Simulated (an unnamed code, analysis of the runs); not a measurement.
# Scatterers in a linear C chain, part 4 of 4

Which defect blocks the current most, and in which spin?

unnamed code; DFT RPBE, plane waves, PAW; relaxation of a chain's period (the session's first sound run).

So far, transmission at the energy nearest the Fermi level, one spin: step 5 (transmission, 18 atoms, defect HH set into the chain) 0.0267; step 7 (the open system, 16 atoms, defect one atom moved sideways, not relaxed) 1.99.

## 10. The open system, 17 atoms, defect H placed at the side, bridge site

This step: DFT RPBE, plane waves, PAW; transmission of a junction in a chain (unnamed code).

The transmission is computed for this geometry in the same way.

input.yaml

```yaml
crystal:
  lattice:
    - [7.5, 0.0, 0.0]
    - [0.0, 7.5, 0.0]
    - [0.0, 0.0, 20.5876434934]
  atoms:
    - { symbol: C, position: [0.5, 0.5, 0.0] }
    - { symbol: C, position: [0.5, 0.5, 0.0625] }
    - { symbol: C, position: [0.5, 0.5, 0.125] }
    - { symbol: C, position: [0.5, 0.5, 0.1875] }
    - { symbol: C, position: [0.5, 0.5010504274, 0.2499314121] }
    - { symbol: C, position: [0.5, 0.5047975388, 0.3136681171] }
    - { symbol: C, position: [0.5, 0.5113313858, 0.3755860711] }
    - { symbol: C, position: [0.5, 0.5276245085, 0.4396814517] }
    - { symbol: C, position: [0.5, 0.5450151855, 0.5007901106] }
    - { symbol: C, position: [0.5, 0.6129906653, 0.5634090032] }
    - { symbol: C, position: [0.5, 0.5424870639, 0.6251200899] }
    - { symbol: C, position: [0.5, 0.5236916397, 0.6865277361] }
    - { symbol: C, position: [0.5, 0.5061380173, 0.7501254351] }
    - { symbol: C, position: [0.5, 0.5, 0.8125] }
    - { symbol: C, position: [0.5, 0.5, 0.875] }
    - { symbol: C, position: [0.5, 0.5, 0.9375] }
    - { symbol: H, position: [0.5, 0.7604039701, 0.5637899217] }
kpoints:
  mp_grid: { grid: [1, 1, 6] }
scf:
  occupations: { method: fermi_dirac, width: 0.05 }
hamiltonian:
  xc: rpbe
output:
  transmission:
    e_range: [-2, 2]
    de: 0.035
    kmesh: [1, 1]
    reduced_basis: true
    leads: [[15, 0]]
  dos: { projected: true, e_range: [-4, 3] }
  write_potential: true
  write_density: true
  volumetric_format: npy
```

Run with:

```bash
> dft run input.yaml --threads 4 --pin off --max-ram 8192MiB --backend cpu --events-out ev --progress --plain --runs-dir out
```

Numbers of over 12 decimals in the logs are rounded to 6 here.

The log of the run:

```text
[...]
Crystal: 17 atoms, lattice volume = 1158.055 Å³
Basis set: ecut = 420 eV, 22709 PW (Γ)
Bands: 50, of which v1, the nominal top of the filled ones, is band 33 counted from 1 (32 counted from 0)
Symmetry: 2 space group operations
[...]
k-points: 4 of 6 (time reversal used)
[...]
SCF iter   1: F=—  HF=-4037.582457 eV  |F-HF|=—  |Δ(HF+E_count)|=         —  Δρ=3.47e-3  dr2=1.41e-1  ethr=1.77e-3  ⟨swp⟩=12.8  Hψ=1373  notcnv=0  defer=20
[...]
SCF iter  11: F=-4037.558577 eV  HF=-4037.558577 eV  |F-HF|=1.44e-8  |Δ(HF+E_count)|=   3.31e-8  Δρ=1.60e-6  dr2=5.66e-8  ethr=1.54e-10  ⟨swp⟩=21.5  Hψ=1154  notcnv=0
SCF 1 converged in 11 iterations: F = -4037.558577 eV  dr2 = 5.66e-8
[...]
transmission: 26 of 156 steps passed
transmission: 52 of 156 steps passed
[...]
transmission: 156 of 156 steps passed
[...]
SCF converged after 11 iterations
Free energy (F): -4037.558577 eV
[...]
Internal energy: -4037.477894 eV  (E = F + TS)
E sigma→0 (E₀):  -4037.518236 eV
Entropy (-TS):   -0.080683 eV (-4.746 meV/atom)
Fermi energy:    -3.616326 eV
[...]
--- Band table (eV) ---
  k-point 0: bands = [... 29 lower, -5.8436, -4.7462, -3.7001, -3.6613, -3.6096, -2.1857, -1.0512, -0.8082, ... 13 higher]
  k-point 1: bands = [... 29 lower, -5.5550, -4.7813, -4.0674, -3.6323, -3.2294, -2.2015, -1.3862, -0.8262, ... 13 higher]
  k-point 2: bands = [... 29 lower, -5.2095, -4.8524, -4.4608, -3.5759, -2.8010, -2.2342, -1.8394, -0.8573, ... 13 higher]
  k-point 3: bands = [... 29 lower, -4.8892, -4.8853, -4.8011, -3.5484, -2.4713, -2.2513, -2.1794, -0.8710, ... 13 higher]
--- Transmission ---
  basis      : 497 plane waves across, 26 finite elements along
  points     : 1, standing for a mesh of 1 x 1
[...]
filled         : 27.3 meV over the level at which it is neutral
    channels       : 2.000000e0 a spin
[...]
junction   : crystal 0 to crystal 0, 1.17 to 20.47 Å
    transmission   : 1.004372e0 a spin
[...]
conductance    : 1.3831e14 S/m² at 300 K (1.3830e14 on every other energy)
[...]
resistance     : 3.6005e-3 Ω µm² beyond half of each lead's own
```

Run time: 23 s. Hardware: 4 threads of Arm Neoverse V1, shared host; peak memory 1.3 GiB; 75 s of CPU time.

Numbers from this step:

| Property | Result |
| --- | --- |
| energy at zero smearing | -4037.5182 eV |
| transmission at the energy nearest the Fermi level, one spin | 1.004 |
| step of the lead's Hamiltonian | 13.6 meV |
| conductance of the junction | 1.004 G₀ |

The transmission, one spin by energy, zero at the Fermi level:

```tsv
energy (eV)	transmission, one spin
-2.000	1.04
-1.895	1.04
-1.790	1.03
-1.685	1.03
-1.615	1.03
-1.510	1.03
-1.405	1.03
-1.300	1.03
-1.195	1.03
-1.090	1.03
-0.985	1.03
-0.915	1.02
-0.810	1.02
-0.705	1.02
-0.600	1.02
-0.495	1.02
-0.390	1.02
-0.285	1.01
-0.215	1.01
-0.110	1.01
-0.005	1.00
0.100	0.999
0.205	0.993
0.310	0.986
0.415	0.979
0.485	0.973
0.590	0.965
0.695	0.956
0.800	0.946
0.905	0.937
1.010	0.927
1.115	0.917
1.185	0.911
1.290	0.903
1.395	0.894
1.500	0.887
1.605	0.880
1.710	0.874
1.815	0.869
1.885	0.866
```

The open channels of the lead, one spin stays at 2 for energy from -2 to 1.99 eV.

Projected DOS an atom over height of the atomic layer and energy from the Fermi level. Layers: C C C C C C C C C C C C C C C C (hydrogen named only where alone); broadened by a Gaussian of 0.15 eV, since few k-points sample the long cell.

Ten even steps from '0' (0.045 states/eV) to '9' (0.896 states/eV), each cell a mean:
```
0705234060604316
0101101010101111
1010100000010010
0000000000000000
1010101010101010
6060605050606060
5050504040405050
0010100100010000
0000000000000000
1111111110111111
1615234251524325
0504123140413214
0101011010101001
1111111110111111
5153261451541523
4042151350431512
1011021120110111
2321321430341231
3722731751571362
1311311320231231
3124313430243124
6159416951597149
```
Columns: height of the atomic layer (Å) from 0 to 19.3; rows upwards: energy from the Fermi level (eV) from -3.98 to 1.47.

The conductance is 1.00 G₀, with 2 channels a spin open in the lead. The lead's Hamiltonian steps by 13.6 meV, which the program lets pass, though it counts in the error estimate.

## 11. Conductance and thermopower from T(E), 17 atoms

This step: Landauer integrals over the computed T(E), interpolated linearly between its energies (analysis of the runs above).

This step gave:

| Property | Result |
| --- | --- |
| conductance at 300 K, interpolated from T(E) | 1.004 G₀ |
| thermopower at 300 K | 0.3363 μV/K |
| Lorenz number over L0 | 0.9991 |

T(E) held rigid; rough near sharp steps of T(E). Conductance at 300 K against shift of the leads' level:

```tsv
shift of the leads' level (eV)	conductance at 300 K (G₀)
-1.65	1.03
-1.55	1.03
-1.40	1.03
-1.30	1.03
-1.20	1.03
-1.10	1.03
-0.95	1.02
-0.85	1.02
-0.75	1.02
-0.65	1.02
-0.50	1.02
-0.40	1.02
-0.30	1.01
-0.15	1.01
-0.05	1.01
0.05	1.00
0.15	0.996
0.30	0.987
0.40	0.980
0.50	0.972
0.65	0.959
0.75	0.951
0.85	0.942
0.95	0.932
1.10	0.919
1.20	0.910
1.30	0.902
1.40	0.894
1.55	0.883
1.65	0.877
```

T(E) held rigid; rough near sharp steps of T(E). Table of thermopower at 300 K by shift of the leads' level:

shift of the leads' level (eV), thermopower at 300 K (μV/K) and a bar:
```
     -1.6      0.088 #
     -1.4      0.065 
     -1.2      0.055 
     -1.0      0.057 
     -0.8      0.072 #
     -0.6      0.105 ##
     -0.4      0.159 #####
     -0.2      0.237 ########
      0.0      0.336 #############
      0.2      0.447 ##################
      0.4      0.556 #######################
      0.6      0.646 ###########################
      0.8      0.703 #############################
      1.0      0.717 ##############################
      1.2      0.686 #############################
      1.4      0.614 #########################
      1.6      0.511 #####################
```

The two levels move by half the bias each and T(E) is held rigid. Table of current from the zero-bias T(E) by bias:

```tsv
bias (V)	current from the zero-bias T(E) (μA)
0.000	0
0.100	7.78
0.200	15.6
0.300	23.3
0.400	31.1
0.500	38.9
0.600	46.6
0.700	54.4
0.800	62.1
0.900	69.9
1.000	77.6
1.100	85.3
1.200	93.0
1.300	101
1.400	108
1.500	116
1.600	124
1.700	131
1.800	139
1.900	146
2.000	154
```

The thermopower is 0.336 μV/K. The Lorenz ratio is 1.00, where the Wiedemann-Franz law gives 1. Moving the level by up to 0.1 eV either way gives 0.28 to 0.39 μV/K.

## 12. The same system on other settings

This step: DFT RPBE, plane waves, PAW; transmission of a junction in a chain; changed: hamiltonian.hubbard = {"sites": [{"species": "C", "l": "f", "u_eff": 4.0}]}, scf.max_iter = 50 (unnamed code).

System of this step: linear C chain, HH set into the chain. The cell holds 18 atoms: 16 C and 2 H. Cell: a = 7.500 Å, b = 7.500 Å, c = 22.057 Å, α = 90.0°, β = 90.0°, γ = 90.0°. Regions: held atoms, 7 atoms (7 C); free atoms, 11 atoms (9 C and 2 H). Vacuum lies along a and b. The structure's axis is c.

The input of the transmission run (HH set into the chain) is made doubtful on purpose. The ELF is not written this time.

input.yaml

```yaml
crystal:
  lattice:
    - [7.5, 0.0, 0.0]
    - [0.0, 7.5, 0.0]
    - [0.0, 0.0, 22.0570434934]
  atoms:
    - { symbol: C, position: [0.5, 0.5, 0.0] }
    - { symbol: C, position: [0.5, 0.5, 0.058336364] }
    - { symbol: C, position: [0.5, 0.5, 0.116672728] }
    - { symbol: C, position: [0.5, 0.5, 0.175009092] }
    - { symbol: C, position: [0.5, 0.5, 0.2306014756] }
    - { symbol: C, position: [0.5, 0.5, 0.2887771001] }
    - { symbol: C, position: [0.5, 0.5, 0.3440014754] }
    - { symbol: C, position: [0.5, 0.5, 0.4028740353] }
    - { symbol: C, position: [0.5, 0.5, 0.4573356246] }
    - { symbol: C, position: [0.5, 0.5, 0.5984360728] }
    - { symbol: C, position: [0.5, 0.5, 0.6529373757] }
    - { symbol: C, position: [0.5, 0.5, 0.7117266239] }
    - { symbol: C, position: [0.5, 0.5, 0.7670830037] }
    - { symbol: C, position: [0.5, 0.5, 0.824990908] }
    - { symbol: C, position: [0.5, 0.5, 0.883327272] }
    - { symbol: C, position: [0.5, 0.5, 0.941663636] }
    - { symbol: H, position: [0.5, 0.5, 0.5034501959] }
    - { symbol: H, position: [0.5, 0.5, 0.5523246228] }
kpoints:
  mp_grid: { grid: [1, 1, 6] }
scf:
  occupations: { method: fermi_dirac, width: 0.05 }
  max_iter: 50
hamiltonian:
  xc: rpbe
  hubbard: { sites: [{ species: C, l: f, u_eff: 4.0 }] }
output:
  transmission:
    e_range: [-2, 2]
    de: 0.035
    kmesh: [1, 1]
    reduced_basis: true
    leads: [[15, 0]]
  dos: { projected: true, e_range: [-4, 3] }
  write_potential: true
  write_density: true
  volumetric_format: npy
```

The log of the run:

```text
Error: inconsistent input (hamiltonian.hubbard.sites[].l, hamiltonian.hubbard.sites[].shell): the file of C doesn't list 4f, and it can't be added: PBE doesn't bind the shell 4f of the free atom, whose level lies at +1.13 eV. Type an atom or ion with it (hamiltonian.pseudopotentials.projection_atoms), take another file or name another shell
```

Wall time 0.09 s (4 threads); peak memory 0.071 GiB.

The input was rejected at the start.

The program's message: “Error: inconsistent input (hamiltonian.hubbard.sites[].l, hamiltonian.hubbard.sites[].shell): the file of C doesn't list 4f, and it can't be added: PBE doesn't bind the shell 4f of the free atom, whos …”

The change that led to it: hamiltonian.hubbard.

## 13. Outcome

```json
{
 "conductance of the perfect wire": "2.00 G₀",
 "conductance, HH set into the chain": "0.0267 G₀",
 "thermopower, HH set into the chain": "-2.50 μV/K",
 "conductance, one atom moved sideways, not relaxed": "1.99 G₀",
 "thermopower, one atom moved sideways, not relaxed": "0.0334 μV/K",
 "conductance, H placed at the side, bridge site": "1.00 G₀",
 "thermopower, H placed at the side, bridge site": "0.336 μV/K"
}
```

In words: The lowest conductance comes with HH set into the chain (0.0267 G₀) and the highest with one atom moved sideways, not relaxed (1.99 G₀). With HH set into the chain, 1 % of the conductance of that run's own lead (2.00 G₀) is left, so it blocks most of the current. With one atom moved sideways, not relaxed, 99 % of the conductance of that run's own lead (2.00 G₀) is left, so it scatters little at the Fermi level. With H placed at the side, bridge site, 50 % of the conductance of that run's own lead (2.00 G₀) is left. Transport is coherent and elastic here: the atoms are frozen, so scattering by vibrations plays no part. Adsorbates are named by the site where they were placed; the distances after each relaxation show where they ended. The free region is short: held atoms still bear up to 4.7 eV/Å after a relaxation, and in that cell it isn't centred on the defect. The adsorbed H moved by 1.3 Å in the relaxation, so the site named is where it was put. A cell with an odd number of electrons ran without spin; a level of the scatterer near the Fermi level could split if spin were allowed. The lead's cell of one atom keeps the chain straight and evenly spaced; a zigzag or dimerised form may lie lower.

[Logs are printed without paths, hosts, clocks, repeated set-up lines and the standing remarks that a program may print on its own settings, such as how far it seeks lower states.]

[Hosts, paths, dates, database ids (printed as entryN), source tags and the programs' standing remarks are cut or masked in the printed files.]
